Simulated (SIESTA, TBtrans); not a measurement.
# Transport through 13 atomic layers of Ge(001), Ge-terminated, between Pd(100) leads (relaxed at zero bias, lead layers held), part 3 of 3

A study of how the conductance of 13 atomic layers of Ge(001), Ge-terminated, between Pd(100) leads (relaxed at zero bias, lead layers held) changes with the level of theory. The current runs along the third cell vector; the first and last atoms are layers of the leads.

SIESTA 5.4.2 and TBtrans 5.4.2; PBE, numerical atomic orbitals (DZP), PseudoDojo norm-conserving files converted to PSML; other levels are named step by step (the session's first sound run).

So far, conductance (G₀): step 5 (T(E) at 0 V, case PBE, DZP, periodic) 0.126. Also open channels of the lead: step 5 3.16.

In doubt: a PseudoDojo file used here is known to give poor structures and forces (steps 6, 7), which bears on pressures, cells, forces and phonons.

## (6) Self-consistent junction, 0 V, case basis SZP

This step: PBE, numerical atomic orbitals (SZP), PseudoDojo norm-conserving files converted to PSML; periodic run of the junction (SIESTA 5.4.2).

Changed here: basis SZP. A smaller basis is cheaper as a rule and a larger one more complete; the conductance shows what that is worth. The electrode was run again at this level first.

The input, DEV.fdf:

```
SystemLabel DEV
NumberOfAtoms 39
NumberOfSpecies 2
%block ChemicalSpeciesLabel
  1 46 Pd
  2 32 Ge
%endblock ChemicalSpeciesLabel
LatticeConstant 1.0 Ang
%block LatticeVectors
  3.940000 0.000000 0.000000
  0.000000 3.940000 0.000000
  0.000000 0.000000 45.032038
%endblock LatticeVectors
AtomicCoordinatesFormat Ang
%block AtomicCoordinatesAndAtomicSpecies
  0.000000 0.000000 0.985000 1
  1.970000 1.970000 0.985000 1
  1.970000 0.000000 2.955000 1
  0.000000 1.970000 2.955000 1
  0.000000 0.000000 4.925000 1
  1.970000 1.970000 4.925000 1
  1.970000 0.000000 6.895000 1
  0.000000 1.970000 6.895000 1
  -0.000000 0.000000 8.881697 1
  1.970000 1.970000 8.862754 1
  1.970000 -0.000000 10.831845 1
  0.000000 1.970000 10.913080 1
  0.000000 -0.000000 12.441382 2
  1.970000 -0.000000 14.131570 2
  1.970000 1.970000 15.610223 2
  0.000000 1.970000 17.114375 2
  0.000000 0.000000 18.579302 2
  1.970000 -0.000000 20.058389 2
  1.970000 1.970000 21.530488 2
  0.000000 1.970000 23.002888 2
  -0.000000 -0.000000 24.482771 2
  1.970000 0.000000 25.947324 2
  1.970000 1.970000 27.452719 2
  0.000000 1.970000 28.932474 2
  -0.000000 -0.000000 30.621206 2
  1.970000 0.000000 32.150373 1
  -0.000000 1.970000 32.231246 1
  0.000000 -0.000000 34.182123 1
  1.970000 1.970000 34.202019 1
  1.970000 0.000000 36.173227 1
  -0.000000 1.970000 36.156970 1
  0.000000 0.000000 38.137038 1
  1.970000 1.970000 38.137038 1
  1.970000 0.000000 40.107038 1
  0.000000 1.970000 40.107038 1
  0.000000 0.000000 42.077038 1
  1.970000 1.970000 42.077038 1
  1.970000 0.000000 44.047038 1
  0.000000 1.970000 44.047038 1
%endblock AtomicCoordinatesAndAtomicSpecies
XC.Functional GGA
XC.Authors PBE
PAO.BasisSize SZP
PAO.EnergyShift 0.01 Ry
PAO.SplitNorm 0.15
Mesh.Cutoff 300 Ry
ElectronicTemperature 300 K
Spin non-polarized
MaxSCFIterations 200
SCF.MustConverge true
SCF.DM.Tolerance 0.0001
SCF.H.Tolerance 0.001 eV
SCF.Mixer.Method Pulay
SCF.Mixer.Weight 0.05
SCF.Mixer.History 10
WriteMullikenPop 1
%block kgrid.MonkhorstPack
  8 0 0 0.0
  0 8 0 0.0
  0 0 2 0.0
%endblock kgrid.MonkhorstPack
%block TS.Elecs
  Left
  Right
%endblock TS.Elecs
%block TS.Elec.Left
  HS ELEC.TSHS
  DM-init bulk
  chemical-potential Left
  semi-inf-direction -A3
  electrode-position 1
  bulk true
  Eta 0.0001 eV
  Out-of-core true
  tbt.Out-of-core false
%endblock TS.Elec.Left
%block TS.Elec.Right
  HS ELEC.TSHS
  DM-init bulk
  chemical-potential Right
  semi-inf-direction +A3
  electrode-position end -1
  bulk true
  Eta 0.0001 eV
  Out-of-core true
  tbt.Out-of-core false
%endblock TS.Elec.Right
%block TS.ChemPots
  Left
  Right
%endblock TS.ChemPots
%block TS.ChemPot.Left
  mu V/2
  contour.eq
    begin
      C-Left
      T-Left
    end
%endblock TS.ChemPot.Left
%block TS.Contour.C-Left
  part circle
  from -110.0 eV + V/2 to -10 kT + V/2
  points 40
  method g-legendre
%endblock TS.Contour.C-Left
%block TS.Contour.T-Left
  part tail
  from prev to inf
  points 10
  method g-fermi
%endblock TS.Contour.T-Left
%block TS.ChemPot.Right
  mu -V/2
  contour.eq
    begin
      C-Right
      T-Right
    end
%endblock TS.ChemPot.Right
%block TS.Contour.C-Right
  part circle
  from -110.0 eV - V/2 to -10 kT - V/2
  points 40
  method g-legendre
%endblock TS.Contour.C-Right
%block TS.Contour.T-Right
  part tail
  from prev to inf
  points 10
  method g-fermi
%endblock TS.Contour.T-Right
TS.Elecs.Neglect.Principal true
TS.Contours.Eq.Pole 2.5 eV
%block TS.Contours.nEq
  neq
%endblock TS.Contours.nEq
%block TS.Contour.nEq.neq
  part line
  from -|V|/2 - 5 kT to |V|/2 + 5 kT
  delta 0.02 eV
  method mid-rule
%endblock TS.Contour.nEq.neq
Diag.ParallelOverK true
SaveElectrostaticPotential true
DM.UseSaveDM true
SolutionMethod diagon
TS.HS.Save true
```

The run is started by

```bash
OMP_NUM_THREADS=1 mpirun -n 4 siesta DEV.fdf > szp.scf0.out
```

What it wrote:

```text
[...]
initatomlists: Number of atoms, orbitals, and projectors:     39   520   702
siesta: k-grid: Number of k-points = 77
Attempting to read DM from file... Failed...
InitMesh: MESH = 48 x 48 x 480 = 1105920
[...]
iscf     Eharris(eV)        E_KS(eV)     FreeEng(eV)     dDmax    Ef(eV) dHmax(eV)
[...]
scf:   34  -127402.663408  -127402.663410  -127402.802395  0.000026 -5.072931  0.001387
   scf:   35  -127402.663405  -127402.663408  -127402.802395  0.000018 -5.072896  0.001716
   scf:   36  -127402.663405  -127402.663406  -127402.802396  0.000014 -5.072888  0.001036
   scf:   37  -127402.663406  -127402.663406  -127402.802396  0.000007 -5.072890  0.000624
[...]
SCF Convergence by DM+H criterion
max |DM_out - DM_in|         :     0.0000067303
max |H_out - H_in|      (eV) :     0.0006239639
SCF cycle converged after 37 iterations
siesta:         Total = -127402.663406
siesta:         Fermi =      -5.072890
Job completed
```

It took 7.8 min on 4 MPI ranks of Arm Neoverse V2, shared host; peak memory 1.5 GiB.

Numbers from this step:

```
free energy  : -127402.8024 eV
Fermi energy : -5.073 eV
orbitals     : 520
lead step    : 0.01752 eV
```

Counted from each run's Fermi level, the end layer's on-site energies lie 0.018 eV from those of the bulk electrode, a small step on average. The largest force on an atom between the electrode layers is 0.40 eV/Å.

## (7) T(E) at 0 V, case basis SZP

This step: PBE, numerical atomic orbitals (SZP), PseudoDojo norm-conserving files converted to PSML; Hamiltonian of the periodic cell between leads' self-energies (TBtrans 5.4.2).

The input, TBT.fdf:

```
TS.Voltage 0 eV
TBT.HS DEV.TSHS
%block TBT.k
  14 0 0 0.0
  0 14 0 0.0
  0 0 1 0.0
%endblock TBT.k
%block TBT.Contour.line
  from -1.02 eV to 1.02 eV
  delta 0.04 eV
  method mid-rule
%endblock TBT.Contour.line
TBT.T.Bulk true
TBT.DOS.Gf true
TBT.T.Eig 0
TBT.Elecs.Eta 0.0001 eV
%include DEV.fdf
```

The run is started by

```bash
OMP_NUM_THREADS=1 mpirun -n 4 tbtrans TBT.fdf > szp.tbt0.out
```

What it wrote:

```text
[set-up: chosen lines alone; mixer, timer, moment and ruler lines and repeats of a warning are left out throughout]
                           *  WELCOME TO TBtrans  *
reinit: Reading from file TBT.fdf
reinit: System Label: DEV
tbt: Number of transport k-points = 100
tbt: Electronic temperature (reference)             =  300.0000 K
tbt: No applied bias
tbt:           >> Electrodes <<
tbt: >> Left
tbt:   Chemical shift                               =    0.000000 eV
tbt:   Electronic temperature                       =  300.000000 K
[...]
tbt:   Electronic temperature                       =  300.000000 K
tbt:   Electrode self-energy imaginary Eta          =  0.1000E-03 eV
ts:              >> TBtrans contour <<
 Left principal cell is perfect!
 Right principal cell is perfect!
Region (23): [A]-device
  [ 9 -- 31 ]
  [ 1 -- 8 ]
  [ 9 -- 14 ]
  [ 32 -- 39 ]
  [ 25 -- 31 ]
Region (5): [TRI] device region
tbt: [memory] sum of electrode and sparse: 11.116 MB
tbt: Estimated file size of DEV.TBT.nc: 10.184 MB
[...]
Currents (ensure entire Fermi function window):
Left -> Right, V [V] / I [A]:  0.00000     V /  0.00000     A
Left -> Right, V [V] / P [W]:  0.00000     V /  0.00000     W
```

It took 2.4 min on 4 MPI ranks; peak memory 0.22 GiB.

This step gave:

- transmission at the Fermi level: 0.1332
- open channels of the lead: 3.078
- conductance: 0.1198 G₀
- conductance per area: 5.98e13 S/m²

One spin. Table of transmission by energy, zero at the Fermi level:

| energy (eV) | transmission |
| --- | --- |
| -1.000 | 0.311 |
| -0.920 | 0.279 |
| -0.800 | 0.201 |
| -0.720 | 0.162 |
| -0.600 | 0.147 |
| -0.520 | 0.142 |
| -0.440 | 0.134 |
| -0.320 | 0.110 |
| -0.240 | 0.130 |
| -0.160 | 0.108 |
| -0.040 | 0.121 |
| 0.000 | 0.133 |
| 0.040 | 0.105 |
| 0.160 | 0.105 |
| 0.240 | 0.0485 |
| 0.320 | 0.0468 |
| 0.440 | 0.0483 |
| 0.520 | 0.0681 |
| 0.600 | 0.0725 |
| 0.720 | 0.0871 |
| 0.760 | 0.110 |
| 0.800 | 0.102 |
| 0.920 | 0.134 |
| 1.000 | 0.139 |

The conductance is 0.120 G0, 5.2 % under that of the case PBE, DZP, periodic. That is a thermal mean; T at the Fermi level itself gives 0.133 G0, and T(E) is not smooth near it. Per area that is a resistance of 0.0167 Ω µm².

## (8) The ladder of levels

This step: transmission of one junction over levels of basis, functional and code, with cost (SIESTA post-processed).

The levels are set side by side. They share one geometry, unless a row names other leads, so they differ by the settings that each row names.

Times from shared hosts. Ladder, by row:

| level | program | T at E_F, sum over listed spins | conductance (G0) | r.m.s. of T(E) from the first row | core-minutes, all zero-bias steps |
| --- | --- | --- | --- | --- | --- |
| PBE, DZP, periodic | TBtrans | 0.1314 | 0.1264 | 0 | 103 |
| basis SZP | TBtrans | 0.1332 | 0.1198 | 0.01424 | 41.75 |

1e-10 stands for smaller values and for energies where a level's lead has no channel. Transmission against energy, zero at the Fermi level:

| energy (eV) | PBE, DZP, periodic | basis SZP |
| --- | --- | --- |
| -1.000 | 0.362 | 0.311 |
| -0.920 | 0.298 | 0.279 |
| -0.800 | 0.218 | 0.201 |
| -0.720 | 0.173 | 0.162 |
| -0.600 | 0.151 | 0.147 |
| -0.520 | 0.140 | 0.142 |
| -0.480 | 0.150 | 0.125 |
| -0.440 | 0.143 | 0.134 |
| -0.320 | 0.120 | 0.110 |
| -0.240 | 0.133 | 0.130 |
| -0.160 | 0.118 | 0.108 |
| -0.040 | 0.132 | 0.121 |
| 0.000 | 0.131 | 0.133 |
| 0.040 | 0.116 | 0.105 |
| 0.120 | 0.127 | 0.102 |
| 0.160 | 0.110 | 0.105 |
| 0.240 | 0.0519 | 0.0485 |
| 0.320 | 0.0481 | 0.0468 |
| 0.440 | 0.0527 | 0.0483 |
| 0.520 | 0.0816 | 0.0681 |
| 0.600 | 0.0892 | 0.0725 |
| 0.720 | 0.0995 | 0.0871 |
| 0.800 | 0.130 | 0.102 |
| 0.840 | 0.146 | 0.112 |
| 0.920 | 0.136 | 0.134 |
| 1.000 | 0.161 | 0.139 |

## (9) What came out

| Property | Result |
| --- | --- |
| conductance, PBE, DZP, periodic | 0.126 G₀ |
| conductance, basis SZP | 0.120 G₀ |
| largest force component left on a free atom in the relaxation shown, at its settings | 0.0637 eV/Å |

The conductance is 0.126 G0 by PBE, DZP, periodic and spans 0.120 (basis SZP) to 0.126 G0 (PBE, DZP, periodic) over the 2 levels of the ladder counted here; side tests aren't counted. So the choice hardly matters here. In the case PBE, DZP, periodic the junction passes 4.0 % of what the lead's channels allow. Among rungs that give a conductance the cost spans 42 to 103 core-minutes on shared hosts, where costs within about 30 % count as alike and the number of cycles enters too; among the ladder's rungs the cheapest within 10 % of the conductance by PBE, DZP, periodic is basis SZP, a match at the Fermi level that need not hold over the whole curve. In the case basis SZP T(E) doesn't run one way near the Fermi level; it lies from 0.10 to 0.13 within 0.08 eV. The transverse mesh and the energy step were not refined, so the conductance is not shown to be converged. The join to the bulk electrodes is poor in 1 of the transmission runs shown, as the density of states beside them shows, so differences of a few per cent between cases aren't significant. The barrier is strained to the lead's lattice, with one termination and registry; semilocal functionals give it too small a gap. Of the session's 8 records, 1 is not shown: repeated electrode runs and relaxations, cycles of the same form as earlier ones, some side tests of settings, or summaries that rest on unsound runs.

[Logs are printed without paths, hosts, clocks, repeated set-up lines and the standing remarks that a program may print on its own settings, such as how far it seeks lower states.]

[Hosts, paths, dates, database ids (printed as entryN), source tags and the programs' standing remarks are cut or masked in the printed files.]

[The hand estimate by Mott's formula is printed only where it lies within 25 % of the full integral.]
